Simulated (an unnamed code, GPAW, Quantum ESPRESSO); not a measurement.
# A ZnO sheet with a substitutional Co in every 8 sites: bands and core levels, part 5 of 9

Wanted: the XPS lines and the band structure of a ZnO sheet with a substitutional Co in every 8 sites.

unnamed code, Quantum ESPRESSO 7.5 and GPAW 26.7.0; DFT, PBE, plane-wave PAW, default files, scalar-relativistic (the session's first sound run).

So far, gap on the k-mesh (eV): step 2 (the plain sheet) 1.65.

### 6. Quantum ESPRESSO: planar potential

Level of this step: DFT, PBE, plane waves, ultrasoft GBRV pseudopotentials, scalar-relativistic (Quantum ESPRESSO).

pp.x writes the bare plus Hartree potential and average.x takes its planar mean, whose flat part in the vacuum is the vacuum level.

pp.in reads:

```
&inputpp
  prefix = 'pes'
  outdir = './tmp'
  filplot = 'v.dat'
  plot_num = 11
/
```

average.in reads:

```
1
v.dat
1.0
400
3
3.779
```

Launch:

```bash
OMP_NUM_THREADS=1 pp.x -in pp.in > pp.out
OMP_NUM_THREADS=1 average.x < average.in > average.out
```

The program printed:

```text
[banner, memory and clock lines left out]
Program POST-PROC v.7.5 starts

          URL

     ./tmp/pes.save/

     IMPORTANT: XC functional enforced from input :
     Exchange-correlation= PBE
                           (   1   4   3   4   0   0   0)
     Any further DFT definition will be discarded
     Please, verify this is what you really want

     G-vector sticks info

     Check: negative core charge=   -0.000005

     negative rho (up, down):  6.654E-04 6.802E-04

     Adding external electric field

     Computed dipole along edir(3) :
        Dipole                0.4352 Ry au,          1.1061 Debye
        Dipole field          0.0015 Ry au,

        Potential amp.       -0.0784 Ry
        Total length         26.4895 bohr

     Adding external electric field

     Computed dipole along edir(3) :
        Dipole                0.4352 Ry au,          1.1061 Debye
        Dipole field          0.0015 Ry au,

        Potential amp.       -0.0784 Ry
        Total length         26.4895 bohr

     Calling punch_plot, plot_num =  11

     Adding external electric field

     Computed dipole along edir(3) :
        Dipole                0.4352 Ry au,          1.1061 Debye
        Dipole field          0.0015 Ry au,

        Potential amp.       -0.0784 Ry
        Total length         26.4895 bohr

     Writing data to file  v.dat
     Message from routine chdens:
     namelist plot not found or invalid, exiting
```

This step gave:

```yaml
ionisation_potential_upper_face: 2.969 eV
upper_vacuum_level_less_the_lowest_empty_level_kohn_sham_affinity: 2.770 eV
ionisation_potential_lower_face: 4.081 eV
```

From the valence-band maximum. Table of planar mean, electrostatic potential by z:

```
z (Å)  planar mean, electrostatic potential (eV)
  0.0                                       3.52
  0.5                                       4.08
  1.0                                       4.08
  1.5                                       4.08
  2.0                                       4.08
  2.5                                       4.08
  3.0                                       4.08
  3.5                                       4.08
  4.0                                       4.07
  4.5                                       4.05
  5.0                                       3.96
  5.5                                       3.54
  6.0                                       1.52
  6.5                                      -7.93
  7.0                                      -12.7
  7.5                                      -4.44
  8.0                                     -0.219
  8.5                                      -1.33
  9.0                                       1.18
  9.5                                       2.54
 10.0                                       2.85
 10.5                                       2.93
 11.0                                       2.96
 11.5                                       2.97
 12.0                                       2.97
 12.5                                       2.97
 13.0                                       2.97
 13.5                                       2.97
 14.0                                       2.97
 14.5                                       3.33
```

### 7. Projected DOS and spectra

projwfc.x splits the states by atom and shell, which the spectra need, since each shell has its own cross section.

projwfc.in reads:

```
&projwfc
  prefix = 'pes'
  outdir = './tmp'
  filpdos = 'pes'
  ngauss = 0
  degauss = 0.01102
  DeltaE = 0.05
  Emin = -30.74
  Emax = 11.26
/
```

Launch:

```bash
OMP_NUM_THREADS=1 mpirun -n 8 projwfc.x -in projwfc.in > projwfc.out
```

The program printed:

```text
[banner, memory and clock lines left out]
Program PROJWFC v.7.5 starts

          URL

     ./tmp/pes.save/

     IMPORTANT: XC functional enforced from input :
     Exchange-correlation= PBE
                           (   1   4   3   4   0   0   0)
     Any further DFT definition will be discarded
     Please, verify this is what you really want

     Check: negative core charge=   -0.000005

     negative rho (up, down):  6.654E-04 6.802E-04

     Adding external electric field

     Computed dipole along edir(3) :
        Dipole                0.4352 Ry au,          1.1061 Debye
        Dipole field          0.0015 Ry au,

        Potential amp.       -0.0784 Ry
        Total length         26.4895 bohr

     Adding external electric field

     Computed dipole along edir(3) :
        Dipole                0.4352 Ry au,          1.1061 Debye
        Dipole field          0.0015 Ry au,

        Potential amp.       -0.0784 Ry
        Total length         26.4895 bohr

     Gaussian broadening (read from input): ngauss,degauss=   0    0.011020

     Calling projwave ....
     one sub-group per band group will be used

     linear algebra parallelized on   4 procs

  Problem Sizes
  natomwfc =           77
  nx       =           39
  nbnd     =           71
  nkstot   =          148
  npwx     =         2031
  nkb      =          129

     Atomic states used for projection
     (read from pseudopotential files):

     state #   1: atom   1 (Co ), wfc  1 (l=0 m= 1)
     state #   2: atom   1 (Co ), wfc  2 (l=1 m= 1)
     state #   3: atom   1 (Co ), wfc  2 (l=1 m= 2)
     state #   4: atom   1 (Co ), wfc  2 (l=1 m= 3)
     state #   5: atom   1 (Co ), wfc  3 (l=2 m= 1)
     state #   6: atom   1 (Co ), wfc  3 (l=2 m= 2)
     state #   7: atom   1 (Co ), wfc  3 (l=2 m= 3)
     state #   8: atom   1 (Co ), wfc  3 (l=2 m= 4)
     state #   9: atom   1 (Co ), wfc  3 (l=2 m= 5)
     state #  10: atom   1 (Co ), wfc  4 (l=0 m= 1)
     state #  11: atom   1 (Co ), wfc  5 (l=1 m= 1)
     state #  12: atom   1 (Co ), wfc  5 (l=1 m= 2)
     state #  13: atom   1 (Co ), wfc  5 (l=1 m= 3)
     state #  14: atom   2 (Zn ), wfc  1 (l=0 m= 1)
     state #  15: atom   2 (Zn ), wfc  2 (l=1 m= 1)
     state #  16: atom   2 (Zn ), wfc  2 (l=1 m= 2)
     state #  17: atom   2 (Zn ), wfc  2 (l=1 m= 3)
     state #  18: atom   2 (Zn ), wfc  3 (l=2 m= 1)
     state #  19: atom   2 (Zn ), wfc  3 (l=2 m= 2)
     state #  20: atom   2 (Zn ), wfc  3 (l=2 m= 3)
     state #  21: atom   2 (Zn ), wfc  3 (l=2 m= 4)
     state #  22: atom   2 (Zn ), wfc  3 (l=2 m= 5)
     state #  23: atom   2 (Zn ), wfc  4 (l=0 m= 1)
     state #  24: atom   2 (Zn ), wfc  5 (l=1 m= 1)
     state #  25: atom   2 (Zn ), wfc  5 (l=1 m= 2)
     state #  26: atom   2 (Zn ), wfc  5 (l=1 m= 3)
     state #  27: atom   3 (Zn1), wfc  1 (l=0 m= 1)
     state #  28: atom   3 (Zn1), wfc  2 (l=1 m= 1)
     state #  29: atom   3 (Zn1), wfc  2 (l=1 m= 2)
     state #  30: atom   3 (Zn1), wfc  2 (l=1 m= 3)
     state #  31: atom   3 (Zn1), wfc  3 (l=2 m= 1)
     state #  32: atom   3 (Zn1), wfc  3 (l=2 m= 2)
     state #  33: atom   3 (Zn1), wfc  3 (l=2 m= 3)
     state #  34: atom   3 (Zn1), wfc  3 (l=2 m= 4)
     state #  35: atom   3 (Zn1), wfc  3 (l=2 m= 5)
     state #  36: atom   3 (Zn1), wfc  4 (l=0 m= 1)
     state #  37: atom   3 (Zn1), wfc  5 (l=1 m= 1)
     state #  38: atom   3 (Zn1), wfc  5 (l=1 m= 2)
     state #  39: atom   3 (Zn1), wfc  5 (l=1 m= 3)
     state #  40: atom   4 (O  ), wfc  1 (l=0 m= 1)
     state #  41: atom   4 (O  ), wfc  2 (l=1 m= 1)
     state #  42: atom   4 (O  ), wfc  2 (l=1 m= 2)
     state #  43: atom   4 (O  ), wfc  2 (l=1 m= 3)
     state #  44: atom   5 (Zn ), wfc  1 (l=0 m= 1)
     state #  45: atom   5 (Zn ), wfc  2 (l=1 m= 1)
     state #  46: atom   5 (Zn ), wfc  2 (l=1 m= 2)
[...]
state #  57: atom   6 (O  ), wfc  1 (l=0 m= 1)
     state #  58: atom   6 (O  ), wfc  2 (l=1 m= 1)
     state #  59: atom   6 (O  ), wfc  2 (l=1 m= 2)
     state #  60: atom   6 (O  ), wfc  2 (l=1 m= 3)
     state #  61: atom   7 (O  ), wfc  1 (l=0 m= 1)
     state #  62: atom   7 (O  ), wfc  2 (l=1 m= 1)
     state #  63: atom   7 (O  ), wfc  2 (l=1 m= 2)
     state #  64: atom   7 (O  ), wfc  2 (l=1 m= 3)
[...]
state #  70: atom   8 (Zn ), wfc  3 (l=2 m= 2)
     state #  71: atom   8 (Zn ), wfc  3 (l=2 m= 3)
     state #  72: atom   8 (Zn ), wfc  3 (l=2 m= 4)
     state #  73: atom   8 (Zn ), wfc  3 (l=2 m= 5)
     state #  74: atom   8 (Zn ), wfc  4 (l=0 m= 1)
     state #  75: atom   8 (Zn ), wfc  5 (l=1 m= 1)
     state #  76: atom   8 (Zn ), wfc  5 (l=1 m= 2)
     state #  77: atom   8 (Zn ), wfc  5 (l=1 m= 3)

 k =   0.0000000000  0.0000000000  0.0000000000
==== e(   1) =  -126.36269 eV ====
     psi = 0.989*[#  14]+0.003*[#  12]+0.002*[#  11]
    |psi|^2 = 1.000
==== e(   2) =  -126.36193 eV ====
     psi = 0.989*[#  44]+0.004*[#  13]+0.002*[#  11]
    |psi|^2 = 1.000
==== e(   3) =  -126.28573 eV ====
     psi = 0.991*[#  65]+0.002*[#  12]+0.002*[#  11]
    |psi|^2 = 1.000
==== e(   4) =  -125.99816 eV ====
     psi = 0.996*[#  27]+0.001*[#  64]
    |psi|^2 = 1.000
==== e(   5) =   -95.75510 eV ====
     psi = 0.977*[#   1]+0.003*[#  56]+0.003*[#  25]+0.003*[#  76]+0.002*[#  24]
          +0.002*[#  54]+0.002*[#  75]+0.001*[#  10]+0.001*[#  23]+0.001*[#  53]
          +0.001*[#  74]
    |psi|^2 = 1.000
==== e(   6) =   -80.63274 eV ====
     psi = 0.817*[#  15]+0.114*[#  16]+0.053*[#  17]+0.013*[#  45]+0.003*[#  47]

    |psi|^2 = 1.000
==== e(   7) =   -80.63198 eV ====
     psi = 0.817*[#  45]+0.166*[#  47]+0.013*[#  15]+0.002*[#  16]
    |psi|^2 = 1.000
==== e(   8) =   -80.57446 eV ====
     psi = 0.885*[#  66]+0.086*[#  67]+0.029*[#  68]
    |psi|^2 = 1.000
==== e(   9) =   -80.51383 eV ====
     psi = 0.467*[#  16]+0.251*[#  17]+0.146*[#  15]+0.109*[#  47]+0.023*[#  45]
          +0.002*[#  46]
    |psi|^2 = 1.000
==== e(  10) =   -80.51271 eV ====
     psi = 0.710*[#  47]+0.146*[#  45]+0.074*[#  16]+0.038*[#  17]+0.022*[#  15]
          +0.008*[#  46]
    |psi|^2 = 1.000
==== e(  11) =   -80.46084 eV ====
     psi = 0.628*[#  17]+0.328*[#  16]+0.041*[#  46]
    |psi|^2 = 1.000
==== e(  12) =   -80.46006 eV ====
     psi = 0.947*[#  46]+0.028*[#  17]+0.013*[#  16]+0.010*[#  47]
    |psi|^2 = 1.000
==== e(  13) =   -80.42531 eV ====
     psi = 0.663*[#  67]+0.221*[#  68]+0.114*[#  66]
    |psi|^2 = 1.000
==== e(  14) =   -80.37845 eV ====
     psi = 0.749*[#  68]+0.249*[#  67]
    |psi|^2 = 1.000
==== e(  15) =   -80.33783 eV ====
     psi = 1.000*[#  28]
    |psi|^2 = 1.000
==== e(  16) =   -80.11258 eV ====
     psi = 0.739*[#  29]+0.259*[#  30]
[...]
+0.001*[#  12]+0.001*[#   6]+0.001*[#  25]
[...]
+0.001*[#  33]+0.001*[#  58]+0.001*[#  34]
[...]
+0.001*[#  12]+0.001*[#   6]+0.001*[#  10]+0.001*[#  64]
[...]
+0.002*[#   7]+0.002*[#  13]+0.001*[#  42]
[...]
+0.001*[#  62]+0.001*[#   9]+0.001*[#  35]+0.001*[#  60]
[...]
+0.001*[#  12]+0.001*[#  22]+0.001*[#  72]+0.001*[#  35]
[...]
+0.001*[#  42]+0.001*[#  53]
[...]
+0.002*[#  31]+0.002*[#  62]
[...]
+0.001*[#  50]+0.001*[#  22]
[...]
+0.001*[#   9]+0.001*[#  57]
[...]
+0.001*[#   6]+0.001*[#  12]+0.001*[#  56]+0.001*[#  63]
[...]
+0.001*[#   6]+0.001*[#  41]
[...]
+0.001*[#  72]+0.001*[#   8]
[...]
+0.001*[#  36]+0.001*[#  19]+0.001*[#  12]+0.001*[#  37]
[...]
+0.001*[#  19]+0.001*[#  20]+0.001*[#  26]+0.001*[#  35]
[...]
k =   0.0000000000  0.1924500897  0.0000000000
[...]
psi = 0.993*[#  27]+0.001*[#  26]+0.001*[#  64]+0.001*[#  77]
[...]
psi = 0.820*[#  45]+0.166*[#  47]+0.010*[#  15]+0.001*[#  16]
[...]
psi = 0.954*[#  46]+0.023*[#  17]+0.011*[#  16]+0.010*[#  47]
[...]
psi = 0.749*[#  68]+0.249*[#  67]
[...]
psi = 1.000*[#  28]
[...]
psi = 0.739*[#  29]+0.259*[#  30]
[...]
psi = 0.739*[#  30]+0.259*[#  29]
[...]
psi = 0.749*[#   4]+0.248*[#   3]
[...]
+0.001*[#  35]+0.001*[#  42]
[...]
k =   0.0000000000  0.2886751346  0.0000000000
[...]
psi = 0.991*[#  27]+0.002*[#  26]+0.002*[#  77]+0.001*[#  64]
[...]
psi = 0.823*[#  45]+0.167*[#  47]+0.008*[#  15]+0.001*[#  16]
[...]
psi = 0.961*[#  46]+0.018*[#  17]+0.010*[#  47]+0.009*[#  16]
[...]
psi = 0.749*[#  68]+0.249*[#  67]
[...]
psi = 1.000*[#  28]
[...]
psi = 0.739*[#  29]+0.260*[#  30]
[...]
psi = 0.739*[#  30]+0.260*[#  29]
[...]
psi = 0.604*[#   3]+0.201*[#   4]+0.192*[#   2]
[...]
psi = 0.749*[#   4]+0.248*[#   3]
[...]
psi = 0.806*[#   2]+0.145*[#   3]+0.047*[#   4]
[...]
+0.001*[#  11]+0.001*[#  22]+0.001*[#  34]+0.001*[#  24]
[...]
+0.003*[#  52]+0.002*[#  69]
[...]
+0.002*[#  34]+0.002*[#  56]+0.001*[#  18]+0.001*[#  36]
[...]
+0.002*[#  11]+0.001*[#  71]
[...]
+0.074*[#  22]+0.072*[#  34]+0.049*[#  64]+0.048*[
[... cut ...]
.095*[#  56]+0.087*[#  24]+0.080*[#  75]+0.065*[#  54]
[...]
+0.002*[#  42]+0.001*[#  13]+0.001*[#  59]
[...]
k =  -0.5000000000  0.0962250449  0.0000000000
[...]
+0.001*[#  74]
[...]
psi = 0.987*[#  27]+0.004*[#  55]+0.002*[#  77]+0.001*[#  36]
[...]
psi = 0.833*[#  15]+0.113*[#  16]+0.048*[#  17]+0.004*[#  45]
[...]
psi = 0.833*[#  45]+0.161*[#  47]+0.004*[#  15]
[...]
psi = 0.887*[#  66]+0.084*[#  67]+0.028*[#  68]
[...]
+0.006*[#  46]
[...]
psi = 0.663*[#  17]+0.314*[#  16]+0.022*[#  46]
[...]
psi = 0.970*[#  46]+0.015*[#  17]+0.007*[#  16]+0.006*[#  47]
[...]
psi = 0.665*[#  67]+0.221*[#  68]+0.112*[#  66]
[...]
psi = 0.749*[#  68]+0.249*[#  67]
[...]
psi = 1.000*[#  28]
[...]
psi = 0.740*[#  29]+0.259*[#  30]
[...]
psi = 0.740*[#  30]+0.259*[#  29]
[...]
psi = 0.536*[#   3]+0.283*[#   2]+0.178*[#   4]
[...]
psi = 0.750*[#   4]+0.248*[#   3]
[...]
psi = 0.715*[#   2]+0.214*[#   3]+0.069*[#   4]
[...]
+0.001*[#  69]
[...]
+0.002*[#  34]+0.002*[#  51]+0.001*[#  76]+0.001*[#  23]
[...]
+0.001*[#  56]+0.001*[#  48]+0.001*[#  69]
[...]
+0.003*[#  19]+0.002*[#  26]+0.002*[#  71]
[...]
+0.001*[#  71]+0.001*[#  76]+0.001*[#  10]+0.001*[#  39]
[...]
+0.002*[#  56]
[...]
+0.001*[#  77]
[...]
+0.001*[#  55]+0.001*[#  76]+0.001*[#  26]
[...]
+0.001*[#  52]
[...]
+0.001*[#  41]+0.001*[#  75]
[...]
+0.001*[#  42]+0.001*[#  34]+0.001*[#  75]
[...]
+0.002*[#  56]+0.002*[#  59]+0.002*[#  60]+0.001*[#  58]
[...]
+0.001*[#  33]+0.001*[#  51]+0.001*[#  41]
[...]
+0.002*[#  42]+0.002*[#  62]
[...]
+0.001*[#  41]+0.001*[#  53]
[...]
+0.001*[#  23]+0.001*[#  42]+0.001*[#  59]
[...]
+0.002*[#  38]+0.001*[#  26]
[...]
+0.002*[#  51]+0.001*[#  73]
[...]
|psi|^2 = 0.999
==== e(  43) =    -6.88036 eV ====
     psi = 0.165*[#  34]+0.124*[#  73]+0.108*[#  21]+0.100*[#  22]+0.087*[#  35]
[...]
+0.002*[#  49]+0.001*[#  42]+0.001*[#  12]+0.001*[#  32]
    |psi|^2 = 0.999
==== e(  44) =    -6.05038 eV ====
     psi = 0.125*[#  43]+0.122*[#  23]+0.089*[#  63]+0.066*[#  18]+0.060*[#  64]
[...]
|psi|^2 = 0.997
==== e(  45) =    -5.58511 eV ====
     psi = 0.158*[#  60]+0.115*[#  64]+0.102*[#  74]+0.060*[#  63]+0.059*[#  72]
[...]
+0.001*[#  19]+0.001*[#  54]+0.001*[#  58]
    |psi|^2 = 0.998
==== e(  46) =    -5.06666 eV ====
     psi = 0.267*[#  42]+0.110*[#  53]+0.101*[#  35]+0.092*[#  63]+0.057*[#  59]
[...]
+0.002*[#  69]+0.001*[#  54]+0.001*[#  71]+0.001*[#  70]
    |psi|^2 = 0.997
==== e(  47) =    -4.81626 eV ====
     psi = 0.327*[#  59]+0.127*[#  52]+0.089*[#  42]+0.074*[#  36]+0.056*[#  60]
[...]
+0.002*[#  23]+0.002*[#   8]+0.001*[#   6]+0.001*[#  41]
    |psi|^2 = 0.996
==== e(  48) =    -4.30737 eV ====
     psi = 0.159*[#  60]+0.091*[#  62]+0.086*[#  41]+0.062*[#  43]+0.059*[#  63]
[...]
+0.001*[#  18]
    |psi|^2 = 0.994
==== e(  49) =    -3.99703 eV ====
     psi = 0.210*[#  41]+0.196*[#  62]+0.085*[#  58]+0.064*[#  60]+0.054*[#  37]
[...]
+0.002*[#   7]+0.002*[#  52]+0.002*[#  71]+0.002*[#   6]+0.002*[#  20]
          +0.002*[#  32]+0.001*[#   8]+0.001*[#  39]+0.001*[#  50]+0.001*[#  55]
          +0.001*[#  56]
    |psi|^2 = 0.991
==== e(  50) =    -3.66944 eV ====
     psi = 0.442*[#  58]+0.160*[#  41]+0.039*[#  54]+0.035*[#  75]+0.032*[#  59]
          +0.030*[#  42]+0.022*[#  64]+0.022*[#  60]+0.020*[#  35]+0.019*[#  32]
          +0.018*[#  37]+0.017*[#  63]+0.011*[#  62]+0.011*[#  71]+0.010*[#  33]
          +0.009*[#  49]+0.007*[#  13]+0.007*[#  24]+0.006*[#  23]+0.005*[#  22]
          +0.005*[#  38]+0.005*[#   8]+0.004*[#   9]+0.005*[#  10]+0.004*[#  50]
          +0.004*[#  20]+0.004*[#  34]+0.003*[#  72]+0.003*[#  21]+0.003*[#  55]
          +0.003*[#   7]+0.003*[#  56]+0.003*[#  43]+0.002*[#  52]+0.002*[#  74]
```

Numbers from this step:

* zero of energy: valence-band maximum
* gap from the DOS mesh: 0.199 eV
* share of occupied states in no projected shell: 0.0032 of the occupied states in the window

This run's widths, added to any smearing of the DOS itself: Gaussian 0.3 eV, Lorentzian 0.1 eV plus 0.05 an eV of depth. The intensity by binding energy, zero at the valence-band maximum; values in % of the maximum within 13 eV:

```
binding energy (eV)  21.2 eV  60 eV  900 eV  1486.7 eV  5414.7 eV
                 -1    0.820  0.872   0.359      0.361      0.527
                  0     10.4   21.9    6.29       5.92       7.01
                  1     18.3   34.0    9.66       9.16       12.1
                  2     42.5   30.1    7.45       7.61       15.3
                  3     64.5   27.9    5.66       6.09       13.4
                  4     36.8   18.2    6.49       7.36       21.2
                  5     30.1   19.3    11.2       12.2       30.1
                  6     29.0   53.2    53.6       53.8       56.7
                  7     55.9   66.8    58.0       58.1       60.2
                  8     13.8   12.9    9.95       10.0       11.7
                  9     2.44   2.62    2.16       2.19       2.59
                 10     1.10   1.23    1.02       1.04       1.35
                 11    0.646  0.747   0.618      0.648      0.958
                 12        -  0.527   0.437      0.475      0.838
                 13        -  0.421   0.352      0.403      0.876
                 14        -  0.383   0.327      0.403       1.08
                 15        -  0.418   0.368      0.492       1.60
                 16        -  0.600   0.548      0.793       2.97
                 17        -   1.38    1.30       1.98       8.05
                 18        -   6.56    6.25       9.80       41.0
                 19        -   4.49    4.29       6.74       28.5
                 20        -   1.02   0.968       1.49       6.16
```

Spectra as before, but with a recipe of its own (widths, and in some runs the light), which changes peak heights and what is resolved: Gaussian 0.3 eV, Lorentzian 0.1 eV plus 0.05 times the binding energy, linear light, analyser at 30°, emission 0° from the normal, Fermi edge at 300 K; some photon energies differ too.

(Part 5 of 9 ends here.)

[Logs are printed without paths, hosts, clocks, repeated set-up lines and the standing remarks that a program may print on its own settings, such as how far it seeks lower states.]

[Hosts, paths, dates, database ids (printed as entryN), source tags and the programs' standing remarks are cut or masked in the printed files.]

[Maps of the electrostatic potential energy from the unnamed code leave out the sawtooth potential of an applied field or a dipole correction, so their vacuum need not be flat; work functions include it.]
